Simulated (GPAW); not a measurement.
## Screening of a field by NbSi2N4 monolayer

The cell holds 7 atoms: 4 N, 2 Si and 1 Nb. Cell: a = 2.936 Å, b = 2.936 Å, c = 21.084 Å, α = 90.0°, β = 90.0°, γ = 120.0°. Vacuum lies along c.

```
method                                         : GPAW, PAW setups; slab in vacuum (and 2 further levels or steps)
program                                        : GPAW 26.7.0
settings of one run                            : mode pw, cutoff 500 eV, PBE, k mesh (12, 12), fermi-dirac smearing, smearing width 0.05 eV, nbands 200, dipole on, probe 4.8 Å, vac 7 Å, collinear spin, starting moments 0 0 0 1 0 0 0 μB
cost                                           : 9 runs, 60 min in all on 1 thread of Intel Xeon Platinum 8375C at 2.90GHz (Ice Lake), shared host (the runs of this entry)
notes                                          : One magnetic start was tried; another order may lie lower. The layer’s cell and atoms come from the relaxation; spin-orbit coupling and temperature are left out.
work function, upper and lower face            : 5.503 and 5.496 eV
dipole along the normal                        : -2.9e-4 e Å
induced dipole per field                       : 0.331 e Å per V/Å
out-of-plane polarisability per area, α/(ε0 A) : 8.03 Å
```

The field induces 0.331 e Å per V/Å, a polarisable thickness α/(ε0 A) of 8.03 Å beside 7.08 Å between the outermost nuclei. A perfect conductor would give the distance between its two image planes; a dielectric of thickness t gives t(1 - 1/ε). The induced dipole is linear in the field over this range.

[Logs are printed without paths, hosts, clocks, repeated set-up lines and the standing remarks that a program may print on its own settings, such as how far it seeks lower states.]

[Hosts, paths, dates, database ids (printed as entryN), source tags and the programs' standing remarks are cut or masked in the printed files.]
